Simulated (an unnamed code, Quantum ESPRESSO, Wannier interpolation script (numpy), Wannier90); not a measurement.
# free-standing square Re monolayer, spacing 3.069 A: intrinsic Hall effects, part 2 of 3

Aim: the intrinsic anomalous Hall and Nernst conductivities of free-standing square Re monolayer, spacing 3.069 A, and how far they are converged.

unnamed code; PBEsol with U = 1 eV on Re, plane waves, spinors with spin–orbit coupling; Wannier interpolation.

So far. Step 2 (The state with spin–orbit coupling): The run ends ferromagnetic, in the typed pattern.

## (4) Sums over the zone

Level of this step: Wannier interpolation of PBEsol+U plane-wave DFT on spinors with spin-orbit coupling, norm-conserving fully relativistic potentials; rigid bands, intrinsic parts; majority spin along the axis (Wannier interpolation script (numpy)).

The Berry curvature peaks sharply where spin–orbit coupling splits states near the Fermi energy, so the sum is repeated on finer meshes, and a temperature smooths the occupation step.

A script picks the subspace from the projections, lowers the spread by a short descent, and takes spin and orbital operators from the orthonormalised projections. Pairs of states closer than 0.02 eV are damped in the spin and orbital sums (the key broadening serves the optics alone). Meshes are rounded to multiples of the Wannier mesh, and the results are averaged over the point group, which imposes its zeros and equalities. The tops of the windows are set anew from the energies on the Wannier mesh. The cell holds 14.0 Å along the normal, vacuum included. Logs give S/cm of that cell; tables and results give the sheet's conductance, and components with a current or field along the normal have no meaning. The axis is that of the majority spin, which the programs print as a positive magnetization.

File berry.in:

```
seed = w
model = projections
fermi_energy = -0.78520
temperature = 200
threads = 2
electrons = 7
moments = -0.000 0.000 2.358
meshes = 55 55 1  115 115 1  170 170 1
reduce_mesh = true
outer_window = -6.7 36.62
frozen_window = -6.7 2.21
subspace_iterations = 15
spread_steps = 150
start = atomic
broadening = 0.2
plane = -0.5 -0.5 -0.0  1 0 0  0 1 0
plane_points = 61
node_window = 0.2
node_mesh = 14
tight_binding_limit = true
bands_file = bands.tsv
path = 0 0 0  0 0.5 0  0.5 0.5 0  0 0 0
check_window = 1.5
```

Started as:

```bash
> python berry.py berry.in
```

The log of the run:

```text
Wannier interpolation of Berry-phase quantities

 bands 164, functions 18, k-points 25 (5 5 1), neighbours 6
 states in the outer window: 124 to 155; frozen: 11 to 13
 subspace: Omega_I = 18.8432 A^2 after 15 iterations; least singular value of the projections 1.34e-01; spread descent 150 steps; share on the trial orbitals 0.9543
 total spread 24.1455 A^2
   n      centre (A)                     spread (A^2)
   1   -0.5147   -0.5156    6.7026     1.2945
   2    0.5611   -0.5585    6.8437     1.2682
   3   -0.0839   -0.0669    8.0222     1.8255
   4   -0.1999    0.2067    7.9731     1.4935
   5    0.5357   -0.5492    6.8632     1.2576
   6   -0.5487   -0.5662    6.8278     1.2693
[...]
sums are averaged over 16 operations of the point group (8 with time reversal)
 Fermi level of the model for 7 electrons at 200 K: -0.8718 eV (-87 meV from the typed one)

 bands on the path within 1.5 eV of the Fermi level: miss against the run's own, r.m.s. 34.2 meV, largest 221 meV (431 levels)
 model ready after 6 s

 anomalous Hall conductivity at the Fermi level (S/cm)
   mesh            T = 0: yz          zx          xy    |  T: yz          zx          xy       seconds   points summed
   55   55    1          0.0         0.0       -74.5  |         0.0         0.0      -108.8       0.9      3025
  115  115    1          0.0         0.0       -67.2  |         0.0         0.0      -107.1       0.6      1950
  170  170    1          0.0         0.0       -68.5  |         0.0         0.0      -109.9       1.3      4275
 mesh 55 55 1: spin Hall z:xy x:yz y:zx    -152.0      23.6     141.6; orbital     213.1     -73.7       8.4; Nernst   0.000   0.000  -1.064
 mesh 115 115 1: spin Hall z:xy x:yz y:zx    -152.9      23.5     141.8; orbital     213.7     -73.7       8.8; Nernst   0.000   0.000  -1.071
 mesh 170 170 1: spin Hall z:xy x:yz y:zx    -153.2      23.6     141.9; orbital     213.9     -73.6       8.9; Nernst   0.000   0.000  -0.984
 without the off-diagonal position elements, mesh 115 115 1, at T:         0.0         0.0      -114.2
 largest part removed by the averaging on the shifted mesh 55 55 1 (noise of model and mesh): ahc 0, shc 3, ohc 5

 at the Fermi level, T = 200 K: states below 7.000, density of states 1.909 /eV a cell
 anomalous Nernst conductivity yz zx xy (A/(m K)):     0.000     0.000    -0.984
 plasma energies xx yy zz (eV):    3.482    3.482    0.000
 spin moment of the model (muB):    0.000    0.000    3.729
 orbital moment about the atoms (muB):   0.0000   0.0000   0.2618
 spin Hall conductivity ((hbar/e) S/cm); rows current, columns field
   x         0.0        0.0        0.0
             0.0        0.0       23.6
             0.0     -141.9        0.0
   y         0.0        0.0      -23.6
             0.0        0.0        0.0
           141.9        0.0        0.0
   z         0.0     -153.2        0.0
           153.2        0.0        0.0
             0.0        0.0        0.0
 orbital (atom-centred) Hall conductivity ((hbar/e) S/cm); rows current, columns field
   x         0.0        0.0        0.0
             0.0        0.0      -73.6
             0.0       -8.9        0.0
   y         0.0        0.0       73.6
             0.0        0.0        0.0
             8.9        0.0        0.0
   z         0.0      213.9        0.0
          -213.9        0.0        0.0
             0.0        0.0        0.0
[...]
curvature map on 61 x 61 points: largest |Omega| x y z (A^2)        0.4        0.3      220.4

 touching points of neighbouring bands within 0.2 eV: 0 found (0 s; the search isn't exhaustive)
    k (fractional)              lower band  E-EF (eV)  Chern number

 done after 10 s
```

It took 10 s on 2 threads of Arm Neoverse V1, shared host; peak memory 0.35 GiB; 14 s of CPU time.

Counting electrons on the dense mesh moves the Fermi energy by -87 meV from the typed one; the mesh and smearing of the self-consistent run and the miss of the model all enter. All sums of the script use the moved value.

The model follows the run's bands within 1.5 eV of the Fermi energy to 34 meV r.m.s. and 221 meV at worst, inside the 50 and 400 meV that were set as limits.

Wannier model against the run's bands. Electronic bands along the path, in eV, zero at the Fermi level of the self-consistent run; # counts the bands kept:

```csv
point,#4,#5,#6,#7,#8,#9,#10,#11
Γ,-2.87,-1.90,-1.39,-0.78,0.14,0.22,0.63,1.43
0.53 of the way,-2.65,-2.31,-1.13,-0.69,-0.63,0.63,1.07,2.24
X,-2.19,-1.29,-0.85,-0.12,0.33,1.23,1.45,1.56
0.47 of the way,-2.02,-1.93,-0.63,-0.30,0.16,1.64,1.70,2.35
M,-1.83,-1.46,0.51,0.64,2.01,2.08,3.34,3.85
0.47 of the way,-2.11,-1.86,-1.60,-1.07,-0.09,0.70,1.21,1.44
Γ,-2.87,-1.90,-1.39,-0.78,0.14,0.22,0.63,1.43
```

The same for DFT:

```csv
point,#4,#5,#6,#7,#8,#9,#10,#11
Γ,-2.87,-1.90,-1.39,-0.78,0.14,0.22,0.63,1.43
X,-2.19,-1.29,-0.85,-0.05,0.24,1.19,1.45,1.56
M,-1.83,-1.49,0.52,0.69,1.94,2.07,3.14,3.71
Γ,-2.87,-1.90,-1.39,-0.78,0.14,0.22,0.63,1.43
```

On the meshes from coarse to fine the Hall conductance at 200 K reads -0.393, -0.387 and -0.397 e²/h. The last step changes it by about 3 %, so at the Fermi energy the sum has settled for this model.

On the meshes from coarse to fine the spin Hall component z:xy at 200 K reads -0.549, -0.553 and -0.554 (hbar/e) e²/h. The last step changes it by under 1 %, so at the Fermi energy the sum has settled for this model.

T = 200 K, mesh [170, 170, 1]. The anomalous Hall conductivity, xy by shift of the Fermi energy, zero at the neutral filling:

```csv
shift of the Fermi energy (eV),"anomalous Hall conductivity, xy (e²/h)"
-1.50,-0.85
-1.35,-1.19
-1.20,-1.62
-1.05,-1.72
-0.95,-1.93
-0.80,-2.17
-0.65,-2.13
-0.50,-2.76
-0.35,-2.69
-0.20,-2.20
-0.05,-0.972
0.00,-0.397
0.05,-0.293
0.20,-0.916
0.35,-1.21
0.50,-1.33
0.65,-1.62
0.80,-0.73
0.95,-1.13
1.05,-1.83
1.20,-1.91
1.35,-1.33
1.50,-0.93
```

T = 200 K, mesh [170, 170, 1]. Anomalous Nernst conductivity, xy against shift of the Fermi energy, zero at the neutral filling:

```csv
shift of the Fermi energy (eV),"anomalous Nernst conductivity, xy (nA/K)"
-1.50,1.13
-1.40,0.364
-1.35,0.43
-1.25,0.582
-1.20,0.598
-1.10,-0.048
-1.00,0.433
-0.95,0.378
-0.85,0.336
-0.75,-0.314
-0.70,-0.07
-0.60,1.03
-0.55,0.888
-0.45,-0.095
-0.35,-0.106
-0.30,-0.2
-0.20,-1.52
-0.10,-1.50
-0.05,-2.13
0.00,-1.38
0.05,0.332
0.10,0.55
0.20,0.722
0.30,0.241
0.35,0.106
0.45,0.081
0.55,1.54
0.60,-0.49
0.70,-1.41
0.75,-1.08
0.85,0.398
0.95,0.946
1.00,1.41
1.10,0.406
1.20,-0.727
1.25,-0.626
1.35,-1.03
1.40,-0.602
1.50,-0.021
```

Bands and moments of 0 K. The anomalous Nernst conductivity, xy by T:

```csv
T (K),"anomalous Nernst conductivity, xy (nA/K)"
50,-0.179
100,-0.658
150,-1.08
200,-1.38
300,-1.75
400,-2.00
500,-2.19
```

T = 200 K, mesh [170, 170, 1]. Table of spin Hall conductivity, z:xy by shift of the Fermi energy, zero at the neutral filling:

shift of the Fermi energy (eV), spin Hall conductivity, z:xy ((hbar/e) e²/h) and a bar from the least value:
```
    -1.50     -0.231 ############
    -1.35      0.086 ###################
    -1.20      0.438 ##########################
    -1.05      0.589 #############################
    -0.95      0.615 ##############################
    -0.80      0.475 ###########################
    -0.65     -0.058 ###############
    -0.50     -0.591 ####
    -0.35     -0.672 ##
    -0.20     -0.541 #####
    -0.05     -0.399 ########
     0.00     -0.554 #####
     0.05     -0.543 #####
     0.20     -0.110 ##############
     0.35      0.034 #################
     0.50     -0.096 ###############
     0.65     -0.772 
     0.80     -0.646 ###
     0.95     -0.405 ########
     1.05      0.096 ###################
     1.20      0.076 ##################
     1.35     -0.099 ###############
     1.50     -0.059 ###############
```

The orbital current is built from atom-centred L of all projected shells; its size, and at times its sign, hang on that choice and on the model.

T = 200 K, mesh [170, 170, 1]. The orbital Hall conductivity, z:xy by shift of the Fermi energy, zero at the neutral filling:

```csv
shift of the Fermi energy (eV),"orbital Hall conductivity, z:xy ((hbar/e) e²/h)"
-1.50,1.83
-1.40,1.62
-1.30,1.50
-1.20,1.30
-1.10,1.22
-1.00,1.29
-0.90,1.35
-0.80,1.31
-0.65,0.951
-0.55,0.851
-0.45,0.807
-0.35,0.796
-0.25,0.807
-0.15,0.879
-0.05,0.868
0.00,0.773
0.05,0.751
0.15,0.822
0.25,0.928
0.35,1.05
0.45,1.17
0.55,1.14
0.65,1.59
0.80,2.02
0.90,2.18
1.00,2.27
1.10,2.27
1.20,2.42
1.30,2.81
1.40,3.79
1.50,4.10
```

Sign(Ω) log10(1 + |Ω|/Å²), Ω along z of the filled states over k along [1.0, 0.0, 0.0] and k along [0.0, 1.0, 0.0].

Ten even steps from '_' (-1.77) to '@' (1.33), each cell a mean:
```
++++++++**######****##****++----++****##****######**++++++++
++++++++**####%%**######**::____::**######**%%####**++++++++
++++++**%%%%%%%%##%%####**==----==**####%%%%%%%%%%%%**++++++
****##%%@@%%%%%%%%####****++++++++****####%%%%%%%%@@%%##****
######%%%%##########********************##########%%%%######
####%%%%%%########************************########%%%%%%####
******%%%%######****************************######%%%%******
######%%####************************************####%%######
**######******************++++++++******************######**
**++--++++************++++========++++************++++--++**
==__..====************++==--------==++************====..__==
==__..====************++==--------==++************====..__==
**++--++++************++++========++++************++++--++**
**######******************++++++++******************######**
######%%####************************************####%%######
******%%%%######****************************######%%%%******
####%%%%%%########************************########%%%%%%####
######%%%%##########********************##########%%%%######
****##%%@@%%%%%%%%####****++++++++****####%%%%%%%%@@%%##****
++++++**%%%%%%%%%%%%####**==----==**####%%%%%%%%%%%%**++++++
++++++++**####%%**######**::____::**######**%%####**++++++++
++++++++**######****##****++----++****##****######**++++++++
```
Columns: k along [1.0, 0.0, 0.0] from -0.5 to 0.5; rows upwards: k along [0.0, 1.0, 0.0] from -0.5 to 0.5.

## (5) The same on the program's own minimised functions

The Hall conductivity doesn't hang on the choice of functions if both span the same states, so a second set is a check.

File berry.in:

```
seed = w
model = tb_file
fermi_energy = -0.78520
temperature = 200
threads = 2
electrons = 7
moments = -0.000 0.000 2.358
meshes = 55 55 1  115 115 1
all_quantities = false
reduce_mesh = true
bands_file = bands.tsv
path = 0 0 0  0 0.5 0  0.5 0.5 0  0 0 0
check_window = 1.5
```

Started as:

```bash
> python berry.py berry.in
```

The log of the run:

```text
Wannier interpolation of Berry-phase quantities

 model read from w_tb: 18 functions, 25 lattice vectors, mesh 5 5 1
 total spread 24.3453 A^2
   n      centre (A)                     spread (A^2)
   1    0.4866   -0.2887    6.3613     1.5232
   2    0.5195   -0.3036    6.3549     1.4484
   3   -0.2895    0.4859    7.6392     1.5235
   4   -0.3033    0.5196    7.6452     1.4485
   5    0.0295   -0.1099    7.0000     1.0957
   6   -0.4293   -0.4293    6.4809     1.3540
[...]
sums are averaged over 16 operations of the point group (8 with time reversal)
 Fermi level of the model for 7 electrons at 200 K: -0.8459 eV (-61 meV from the typed one)

 bands on the path within 1.5 eV of the Fermi level: miss against the run's own, r.m.s. 20.9 meV, largest 133 meV (435 levels)
 model ready after 0 s

 anomalous Hall conductivity at the Fermi level (S/cm)
   mesh            T = 0: yz          zx          xy    |  T: yz          zx          xy       seconds   points summed
   55   55    1          0.0         0.0      -281.7  |         0.0         0.0      -263.5       0.4      3025
  115  115    1          0.0         0.0      -264.6  |         0.0         0.0      -262.1       0.3      1950
 largest part removed by the averaging on the shifted mesh 55 55 1 (noise of model and mesh): ahc 0

 at the Fermi level, T = 200 K: states below 6.999, density of states 1.619 /eV a cell
 anomalous Nernst conductivity yz zx xy (A/(m K)):     0.000     0.000    -0.951

[...]
done after 1 s
```

Run time: 1.3 s. Hardware: 2 threads; peak memory 0.08 GiB; 2 s of CPU time.

This step gave:

* miss along the path near the Fermi energy, r.m.s.: 0.02093 eV
* total spread: 24.35 Å²

On the same mesh the Hall value goes from -0.387 to -0.947 e²/h, a change of 145 %, so this choice matters. The Nernst value goes from -1.5 to -1.3 nA/K.

(Continued in part 3 of 3.)

[Logs and program files are shortened in this print: banners, set-up blocks, solver, clock and traceback lines can be left out without a mark of their own.]

[Logs are printed without paths, hosts, clocks, repeated set-up lines and the standing remarks that a program may print on its own settings, such as how far it seeks lower states.]

[Hosts, paths, dates, database ids (printed as entryN), source tags and the programs' standing remarks are cut or masked in the printed files.]

[Where a cell is said to come from a database of computed structures, the database is the Materials Project.]

[Lattice constants of own cells that a recipe calls measured were typed without a cited source.]

[This study's Quantum ESPRESSO runs used version 7.5.]
